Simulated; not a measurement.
# CdH2Se2 (built on the sites of a database entry of CdH2O2): phonon inputs changed, part 2 of 2

Wanted: the effect of changed and faulty phonon settings on CdH2Se2 (built on the sites of a database entry of CdH2O2).

DFT PBEsol, scalar-relativistic, plane waves, PAW.

So far. Step 2 (Modes at Γ): Before it was imposed, the acoustic sum rule was missed by 3.4e-5 eV/Å² and the charge sum rule by 0.011 e. Small misses are needed for a sound result but don't prove that mesh and cutoff are converged. The lowest optical mode is real, 45.6 cm⁻¹.

The structure was built from a prototype and need not be the compound's stable phase.

**3. The dispersion**

Stability and thermal properties need the whole zone. Linear response on a 3×3×2 q mesh gives force constants as far as a supercell of that size would, and the tensors from the zone-centre run are typed in so that the long-range dipole term is interpolated apart.

Contents of input.yaml:

```yaml
crystal:
  lattice:
    - [4.3232027575, 3.0369e-06, 0.0]
    - [-2.1616040088, 3.7440018952, 0.0]
    - [0.0, 0.0, 5.8999750515]
  atoms:
    - { symbol: Cd, position: [0.0, 0.0, 0.0] }
    - { symbol: H, position: [0.6666666667, 0.3333333333, 0.5300719046] }
    - { symbol: H, position: [0.3333333333, 0.6666666667, 0.4699280954] }
    - { symbol: Se, position: [0.6666666667, 0.3333333333, 0.7823062415] }
    - { symbol: Se, position: [0.3333333333, 0.6666666667, 0.2176937585] }
kpoints:
  mp_grid: { grid: [6, 6, 4] }
hamiltonian:
  xc: pbesol
scf:
  occupations: { method: fixed }
output:
  eigenvalues: true
phonons:
  method: dfpt
  qmesh: [3, 3, 2]
  temperatures: { t_max: 1000, t_step: 50 }
  qpath:
    path:
      - [[0.0, 0.0, 0.0], [0.5, 0.0, 0.0], [0.33333333, 0.33333333, 0.0], [0.0, 0.0, 0.0], [0.0, 0.0, 0.5], [0.5, 0.0, 0.5], [0.33333333, 0.33333333, 0.5], [0.0, 0.0, 0.5]]
      - [[0.5, 0.0, 0.5], [0.5, 0.0, 0.0]]
      - [[0.33333333, 0.33333333, 0.5], [0.33333333, 0.33333333, 0.0]]
    npoints: 10
  non_analytic_term:
    high_frequency_dielectric_tensor: [[6.8052, 0.0, 0.0], [0.0, 6.8052, 0.0], [0.0, 0.0, 5.1666]]
    born_effective_charges:
      - { species: Cd, tensor: [[2.9917, 0.0, 0.0], [0.0, 2.9917, 0.0], [0.0, 0.0, 1.7419]] }
      - { species: H, tensor: [[-0.0907, 0.0, 0.0], [0.0, -0.0907, 0.0], [0.0, 0.0, 0.1235]] }
      - { species: H, tensor: [[-0.0907, 0.0, 0.0], [0.0, -0.0907, 0.0], [0.0, 0.0, 0.1235]] }
      - { species: Se, tensor: [[-1.4052, 0.0, 0.0], [0.0, -1.4052, 0.0], [0.0, 0.0, -0.9944]] }
      - { species: Se, tensor: [[-1.4052, 0.0, 0.0], [0.0, -1.4052, 0.0], [0.0, 0.0, -0.9944]] }
    source: "zone-centre run at this cell"
```

On the command line:

```console
dft run input.yaml --threads 8 --pin off --max-ram 14336MiB --backend cpu --events-out ev --progress --plain --runs-dir out
```

Numbers of over 12 decimals in the logs are rounded to 6 here.

Log:

```text
Warning: phonons: the dynamical matrix that this run interpolates holds no multipole term above the dipole-dipole one, and a site of this crystal is no centre of inversion, so its interpolated transverse optical and acoustic branches and sound speeds can stay off near Gamma, and the density of states and the thermodynamics with them. What a run solves at a wave vector of phonons.qpoints, Gamma apart, where the deck admits one, is free of this, and under fd what a larger phonons.supercell samples
[...]
Crystal: 5 atoms, lattice volume = 95.498 Å³
Basis set: ecut = 420 eV, 1873 PW (Γ), exchange–correlation on 60×60×80 points (8 copies of the dense FFT grid, shifted against one another)
Bands: 33, of which v1, the nominal top of the filled ones, is band 27 counted from 1 (26 counted from 0)
Symmetry: 12 space group operations
k-points: 24 of 144
[...]
SCF iter   1: F=—  HF=-19064.452541 eV  |F-HF|=—  |Δ(HF+E_count)|=         —  Δρ=5.38e-3  dr2=2.35e-2  ethr=1.77e-3  ⟨swp⟩=4.8  Hψ=2629  notcnv=0  defer=89
[...]
SCF iter  11: F=-19064.445854 eV  HF=-19064.445854 eV  |F-HF|=7.28e-12  |Δ(HF+E_count)|=  4.00e-11  Δρ=3.82e-8  dr2=1.25e-12  ethr=1.00e-12  ⟨swp⟩=10.2  Hψ=4300  notcnv=0
SCF 1 converged in 11 iterations: F = -19064.445854 eV  dr2 = 1.25e-12
[...]
NSCF: frozen V_eff on 24 k-points
[...]
DFPT response loops at q = (0, 0, 0) (fractional): preconditioner auto → Resta (q_TF=auto, 2.481 Å⁻¹)  ε∞=8.1 (no band partly filled); β = 1.00, the filter's whole step (`scf.mixing.beta` (0.50) is not read by the response loops at its default; to damp them type it under 1.00, their step now; it binds the ground state too); Broyden in place of MSR1
[...]
SCF converged after 11 iterations
Free energy (F): -19064.445854 eV
[...]
Internal energy: -19064.445854 eV  (E = F + TS)
E sigma→0 (E₀):  -19064.445854 eV
Fermi energy:    6.113096 eV
[...]
--- Band table (eV; the first three rows and the last of 24) ---
  k-point 0: bands = [... 23 lower, 5.3302, 5.3302, 5.4098, 5.4098, 7.0347, 8.3233, 11.7299, 12.0499, ... 2 higher]
  k-point 1: bands = [... 23 lower, 5.2169, 5.2169, 5.5529, 5.5529, 7.6015, 8.7030, 11.2308, 11.7477, ... 2 higher]
  k-point 2: bands = [... 23 lower, 5.1642, 5.1642, 5.6359, 5.6359, 8.4692, 9.2109, 9.8648, 11.5132, ... 2 higher]
  k-point 23: bands = [... 23 lower, 1.7457, 3.8815, 5.0404, 5.0404, 9.9826, 9.9826, 10.2072, 12.5575, ... 2 higher]
--- Phonons (Γ-DFPT): 6 representative perturbations + reference (Σ response iterations 24) ---
  ASR residual: 1.950e-5 → 0.000e0 eV/Å²; symmetrization residual: 2.419e-6 eV/Å²
  ASR residual per site (eV/Å²): 5.73e-6 1.95e-5 1.95e-5 6.91e-6 6.91e-6
[...]
--- Phonons (arbitrary-q DFPT): 6 irreducible q on the 3×3×2 mesh ---
  q = [0.0000, 0.0000, 0.0000] (star 1, of the zone-centre solve; hermiticity 1.35e-7, symmetrization 5.58e-8): -0.00 0.00 0.00 45.63 45.63 89.27 89.27 114.87 144.33 213.10 213.10 427.13 427.13 2238.64 2241.30
  q = [0.0000, 0.0000, -0.5000] (star 1, 6 solved perturbations in 300 linear systems a pass and spin channel, the states on 76 of 144 k-point pairs; hermiticity 3.20e-6, symmetrization 1.60e-6): 20.39 20.39 32.85 83.13 83.13 110.46 110.46 133.51 143.03 333.10 333.10 368.22 368.22 2229.21 2250.38
[...]
sum rule: each row above includes the acoustic sum rule's correction from the zone centre's row sums; it moved no ω² by more than (2.29 cm⁻¹)²
  mesh force constants: q→R imaginary residual 1.47e-16; ASR residual 1.950e-5 → 0.000e0 eV/Å²; symmetrization residual 1.421e-14 eV/Å²
  interpolated dispersion: 94 rows × 15 modes
  density of states and harmonic sums: on the 18×18×12 q-mesh, interpolated from the force constants of a 3×3×2 supercell (with the dipole–dipole term of supplied tensors)
  largest difference from the sums on the solved wave vectors: F 5.44e-2 eV, S 6.56e-5 and C_V 1.34e-5 eV/K
  zero-point energy: 0.410068 eV/cell   skipped modes (ω ≤ 0): 291, of them read as no rigid motion or as one in doubt: 288 (7.400e-1 modes/cell left out, lowest -134.48 cm⁻¹)   left out of the sums: 4.94e-2 of the cell's modes: C_V's classical limit lies that fraction below 3 k_B per atom; for a crystal, a wire or a layer, F and S can be off by more, and a phonons.interpolated_qmesh denser along its periods is the remedy for the sampling
```

It took 69 s on 8 threads of AMD EPYC 9R45, shared host; peak memory 1.4 GiB.

This step gave:

| Item | Value |
| --- | --- |
| sum-rule residual before enforcement | 1.95e-5 eV/Å² |
| lowest frequency on the path | -134.5 cm⁻¹ |
| highest frequency on the path or at a solved wavevector | 2250 cm⁻¹ |
| lowest optical zone-centre mode | 45.63 cm⁻¹ |
| lowest mode on the q mesh (acoustic modes at Γ apart) | -128.7 cm⁻¹ |

Frequencies (cm⁻¹) solved at each irreducible wavevector; negative means imaginary. Frequencies by wavevector, by row:

```csv
q in reciprocal lattice units,star,mode 1,mode 2,mode 3,mode 4,mode 13,mode 14,mode 15
0 0 0,1,0,0,0,45.6,427.1,2239,2241
0 0 -0.5,1,20.4,20.4,32.9,83.1,368.2,2229,2250
0 0.3333 0,6,-113.8,19,24.3,48.1,469,2236,2239
0 0.3333 -0.5,6,11,24.1,59.2,80.2,420.4,2230,2243
0.3333 0.3333 0,2,-128.7,21.3,44.1,44.1,515.9,2237,2237
0.3333 0.3333 -0.5,2,8.7,37.9,37.9,87.7,396.8,2235,2235
```

Symmetry leaves 6 wavevectors to solve. The lowest mode among them, the acoustic zeros apart, lies at q = (0.333, 0.333, 0) and is imaginary, 128.7i cm⁻¹, so the energy falls along it. Between them the interpolated path dips to 134i cm⁻¹.

**4. Test: finite displacements in a 5×5×3 supercell**

The change under test: finite displacements in a 5×5×3 supercell. Against the base run the input also has no typed dielectric and Born tensors and a cap on SCF iterations.

input.yaml, the sections that differ from step 3:

```yaml
scf:
  occupations: { method: fixed }
  max_iter: 70
phonons:
  method: fd
  supercell: [5, 5, 3]
  temperatures: { t_max: 1000, t_step: 50 }
  qpath:
    path:
      - [[0.0, 0.0, 0.0], [0.5, 0.0, 0.0], [0.33333333, 0.33333333, 0.0], [0.0, 0.0, 0.0], [0.0, 0.0, 0.5], [0.5, 0.0, 0.5], [0.33333333, 0.33333333, 0.5], [0.0, 0.0, 0.5]]
      - [[0.5, 0.0, 0.5], [0.5, 0.0, 0.0]]
      - [[0.33333333, 0.33333333, 0.5], [0.33333333, 0.33333333, 0.0]]
    npoints: 10
# crystal, kpoints, hamiltonian, output: as in step 3
```

Log:

```text
Error: 3 input errors — fix all and re-run
  1. invalid value for `phonons.supercell`: axis 0: the count 5 must divide kpoints.mp_grid.grid dimension 6 — the displaced supercells solve the k-mesh folded onto them, whose points must be the deck's own; the next dimension that the batch's repeats divide is 10
  2. invalid value for `phonons.supercell`: axis 1: the count 5 must divide kpoints.mp_grid.grid dimension 6 — the displaced supercells solve the k-mesh folded onto them, whose points must be the deck's own; the next dimension that the batch's repeats divide is 10
  3. invalid value for `phonons.supercell`: axis 2: the count 3 must divide kpoints.mp_grid.grid dimension 4 — the displaced supercells solve the k-mesh folded onto them, whose points must be the deck's own; the next dimension that the batch's repeats divide is 6
```

The job ended after 0.02 s (8 threads; peak memory 0.041 GiB).

The program refused the input before any cycle.

The program's message: “Error: 3 input errors — fix all and re-run
  1. invalid value for `phonons.supercell`: axis 0: the count 5 must divide kpoints.mp_grid.grid dimension 6 — the displaced supercells solve the k-mesh fold …”

The fault put into the input: a supercell that doesn't divide the k mesh.

**5. Test: listed wavevectors**

The change under test: listed wavevectors. Wavevectors can be solved one by one, with no interpolation. Against the base run the input also has no typed dielectric and Born tensors.

input.yaml, the sections that differ from step 4:

```yaml
scf:
  occupations: { method: fixed }
phonons:
  method: dfpt
  qpoints: [[0.5, 0, 0], [0.5, 0.5, 0], [0.25, 0, 0]]
# crystal, kpoints, hamiltonian, output: as in step 4
```

Log:

```text
Warning: the 6x6x4 k mesh does not hold 1 of the 3 requested q, among them q = (0.25, 0, 0) of phonons.qpoints (the mesh's divisions times q: (1.5, 0, 0)), which it misses. Where each spin channel of the converged state fills one whole number of bands, its own, at every k and k + q (a gapped crystal under scf.occupations.method: fixed, without spin polarisation, is such a state), the run solves such a q all the same, [...]
[...]
Crystal: 5 atoms, lattice volume = 95.498 Å³
Basis set: ecut = 420 eV (smoothed over ±3.0 %; plane waves to 437.0 eV, density to 1747.9 eV), 1995 PW (Γ), exchange–correlation on 60×60×90 points (8 copies of the dense FFT grid, shifted against one another)
Bands: 33, of which v1, the nominal top of the filled ones, is band 27 counted from 1 (26 counted from 0)
Symmetry: 12 space group operations
k-points: 24 of 144
[...]
SCF iter   1: F=—  HF=-19064.453070 eV  |F-HF|=—  |Δ(HF+E_count)|=         —  Δρ=5.36e-3  dr2=2.36e-2  ethr=1.77e-3  ⟨swp⟩=4.9  Hψ=2694  notcnv=0  defer=86
[...]
SCF iter  11: F=-19064.445845 eV  HF=-19064.445845 eV  |F-HF|=7.28e-12  |Δ(HF+E_count)|=  5.82e-11  Δρ=4.45e-8  dr2=2.35e-12  ethr=1.00e-12  ⟨swp⟩=11.3  Hψ=4796  notcnv=0
SCF 1 converged in 11 iterations: F = -19064.445845 eV  dr2 = 2.35e-12
[...]
phonons.qpoints, q = [0.25, 0, 0]: solved on the whole k mesh, with every displacement of the atoms that it solves, because it does not carry the k mesh onto itself
[...]
SCF converged after 11 iterations
Free energy (F): -19064.445845 eV
[...]
Internal energy: -19064.445845 eV  (E = F + TS)
E sigma→0 (E₀):  -19064.445845 eV
Fermi energy:    6.113090 eV
[...]
--- Band table (eV; the first three rows and the last of 24) ---
  k-point 0: bands = [... 23 lower, 5.3302, 5.3302, 5.4098, 5.4098, 7.0346, 8.3234, 11.7299, 12.0499, ... 2 higher]
  k-point 1: bands = [... 23 lower, 5.2169, 5.2169, 5.5529, 5.5529, 7.6016, 8.7030, 11.2308, 11.7477, ... 2 higher]
  k-point 2: bands = [... 23 lower, 5.1642, 5.1642, 5.6359, 5.6359, 8.4692, 9.2109, 9.8647, 11.5132, ... 2 higher]
  k-point 23: bands = [... 23 lower, 1.7457, 3.8815, 5.0404, 5.0404, 9.9826, 9.9826, 10.2072, 12.5575, ... 2 higher]
--- Phonons (DFPT): 2 translations of the crystal for the acoustic sum rule + reference (Σ response iterations 6, closed at dr2 ≤ 8.6e-16 eV/Å²) ---
  ASR residual per site (eV/Å²): 4.65e-6 9.41e-6 9.41e-6 4.55e-6 4.55e-6
  list q = 0 in phonons.qpoints for the zone centre's modes and force constants
--- Phonons (arbitrary-q DFPT): 3 explicit q-points ---
  q = [0.5, 0, 0] (6 solved perturbations in 369 linear systems a pass and spin channel, the states on 76 of 144 k-point pairs; hermiticity 8.34e-8, symmetrization 1.63e-12): -135.69 -27.30 26.22 54.41 82.57 117.34 133.61 136.61 151.45 152.17 266.36 441.67 481.24 2236.86 2238.06
[...]
q = [0.25, 0, 0] (9 solved perturbations on 144 of 144 k-point pairs, because it does not carry the k mesh onto itself; hermiticity 5.84e-8, symmetrization 6.19e-8): -86.90 21.80 25.18 43.53 90.37 101.27 116.70 134.76 150.79 179.98 240.96 433.50 456.49 2236.46 2240.24
[...]
```

It took 43 s on 8 threads; peak memory 1.5 GiB.

This step gave:

```yaml
sum_rule_residual_before_enforcement: 9.41e-6 eV/Å²
```

Frequencies (cm⁻¹) solved at each listed wavevector; negative means imaginary. Points related by symmetry give equal rows. Frequencies by wavevector, by row:

| q in reciprocal lattice units | mode 1 | mode 2 | mode 3 | mode 4 | mode 13 | mode 14 | mode 15 |
| --- | --- | --- | --- | --- | --- | --- | --- |
| 0.5 0 0 | -135.7 | -27.3 | 26.2 | 54.4 | 481.2 | 2237 | 2238 |
| 0.5 0.5 0 | -135.7 | -27.3 | 26.2 | 54.4 | 481.2 | 2237 | 2238 |
| 0.25 0 0 | -86.9 | 21.8 | 25.2 | 43.5 | 456.5 | 2236 | 2240 |

Solved one by one, the lowest modes are -135.7 cm⁻¹ at q = (0.5, 0, 0), -135.7 cm⁻¹ at q = (0.5, 0.5, 0) and -86.9 cm⁻¹ at q = (0.25, 0, 0).

**6. Summary of results**

| Quantity | Value |
| --- | --- |
| highest optical mode at the zone centre (no LO-TO term), base | 2241 cm⁻¹ |
| lowest optical zone-centre mode, base | 45.6 cm⁻¹ |

With finite displacements in a 5×5×3 supercell the run was refused at the start: a supercell that doesn't divide the k mesh. Solved one by one, the lowest modes are -135.7 cm⁻¹ at q = (0.5, 0, 0), -135.7 cm⁻¹ at q = (0.5, 0.5, 0) and -86.9 cm⁻¹ at q = (0.25, 0, 0). The base run itself has imaginary modes: it ran to its end, but the structure is not a minimum. With the field response the log warns that the k mesh is coarse for the force constants too, so the frequencies may not be converged. The program warns that the interpolation holds no quadrupole term, so branches close to Γ can be off in this crystal. The starting cell was built on a prototype and not taken from a measurement, so the phase need not exist. These are harmonic frequencies at zero temperature: anharmonic shifts, linewidths and thermal expansion are left out.

[Logs are printed without paths, hosts, clocks, repeated set-up lines and the standing remarks that a program may print on its own settings, such as how far it seeks lower states.]

[Hosts, paths, dates, database ids (printed as entryN), source tags and the programs' standing remarks are cut or masked in the printed files.]
